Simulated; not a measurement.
**1T-CoBrI bilayer (AB) in a perpendicular field**

The cell holds 6 atoms: 2 I, 2 Co and 2 Br. Its edges and angles: a = 3.904 Å, b = 3.904 Å, c = 27.376 Å, α = 90.0°, β = 90.0°, γ = 120.0°. Regions: layer 1: 1T-CoBrI, 3 atoms (1 I, 1 Co and 1 Br); layer 2: 1T-CoBrI, 3 atoms (1 I, 1 Co and 1 Br). Vacuum lies along c.

```yaml
method: plane-wave DFT, PBE+U-D3(BJ), built-in PAW (and 2 further levels or steps)
program: unnamed code
settings_of_one_run: cutoff 420 eV, 18×18×1 k-mesh, smearing width 0.05 eV, collinear spin, 2 layers, stack 1T-CoBrI bilayer (AB), PAW set soft 2, Hubbard terms Co d U_eff 4 eV, starting moments 0.13 2.59 0.1 -0.12 -2.6 -0.11 μB
cost: 11 runs, 2.2 h in all on 4 threads of Arm Neoverse V2, shared host (the runs of this entry)
notes: In doubt: warnings of the run leave room for a lower electronic state (in some of the runs), so energies may not be the lowest and differences between runs may mislead. The run is spin-polarised, with a total moment of 0.00 μB a cell (absolute 6.03). The program’s warnings: stability check not made, vacuum below Fermi and xc potential rough in thin density. Semilocal functionals give gaps that are too small, and excitons are not included. Spin-orbit coupling is left out, which matters for the bands of elements this heavy. The program flags that a lower electronic or magnetic state may exist in some of these runs, so differences between them are in doubt.
gap_without_field: 1.37 eV
ionisation_energy_upper_face: 6.02 eV
electron_affinity_upper_face: 4.65 eV
step_between_the_vacuum_levels: 0.601 eV
equivalent_conductor_thickness_atoms_held: 9.79 Å
equivalent_conductor_thickness_atoms_relaxed: 10.2 Å
```

The induced dipole equals that of a perfect conductor 9.79 Å thick, while the outer atoms lie 9.38 Å apart; an out-of-plane ε follows only once a thickness t is chosen, by 1 − 1/ε = 9.79 Å / t. The two faces differ: the vacuum level above lies 0.60 eV higher than the one below.

[Logs are printed without paths, hosts, clocks, repeated set-up lines and the standing remarks that a program may print on its own settings, such as how far it seeks lower states.]

[Hosts, paths, dates, database ids (printed as entryN), source tags and the programs' standing remarks are cut or masked in the printed files.]

[Maps of the electrostatic potential energy from the program leave out the sawtooth potential of an applied field or a dipole correction, so their vacuum need not be flat; planar profiles and work functions include it.]
